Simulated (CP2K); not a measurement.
Consider acetone at its PBE geometry (Å).

```xyz
10

C    -1.2756   -0.1200   -0.2189
C    -0.0326    0.0093    0.6404
C     1.2932    0.1105   -0.0890
O    -0.0984    0.0370    1.8651
H    -1.2055   -1.0045   -0.8696
H    -1.3664    0.7512   -0.8857
H    -2.1665   -0.1940    0.4127
H     2.1145    0.1867    0.6304
H     1.4430   -0.7670   -0.7359
H     1.2943    0.9908   -0.7496
```

Method: CP2K XAS_TDP, all-electron GAPW, PBEh(45%), aug-cc-pVDZ, TDA, GW2X-corrected core level, no relativity.

**Question.** Predict the bright core excitations at the O K edge.

Leading lines: O4 531.43 eV. The leading line of an atom is its first one with 35 % of the strongest within 2.5 eV of its lowest line over the strength cut. Core ionisation energies at this level: O4 537.68 eV.

The first six lines of each atom with a strength over 0.0015:

```
            atom  energy (eV)  states  strength, one atom  above the computed threshold
O4 (bonded to C)       531.43       1              0.0446                              
                       536.90       1              0.0021                              
                       537.08       1              0.0020                              
                       538.39       2              0.0025                           yes
                       538.69       1              0.0032                           yes
                       539.04       1              0.0032                           yes
```

Lines are vertical, at one geometry, with no vibrational structure. GW2X ionisation energies and lines can be off by 1 to 2 eV either way, and a good line position may hide errors that cancel. These values hold no scalar relativity, about 0.4 eV for O 1s. Rydberg lines, and the discretised continuum above threshold, depend on the basis and the box.

Run time: 11 s on 4 threads of Arm Neoverse V1, shared host (CP2K, core-level spectrum, PBEh(45%), all-electron, C3H6O, 10 atoms, basis aug-cc-pVDZ).

[Banner, clock and machine lines of the logs are left out without a mark of their own.]

[Logs are printed without paths, hosts, clocks, repeated set-up lines and the standing remarks that a program may print on its own settings, such as how far it seeks lower states.]

[Hosts, paths, dates, database ids (printed as entryN), source tags and the programs' standing remarks are cut or masked in the printed files.]
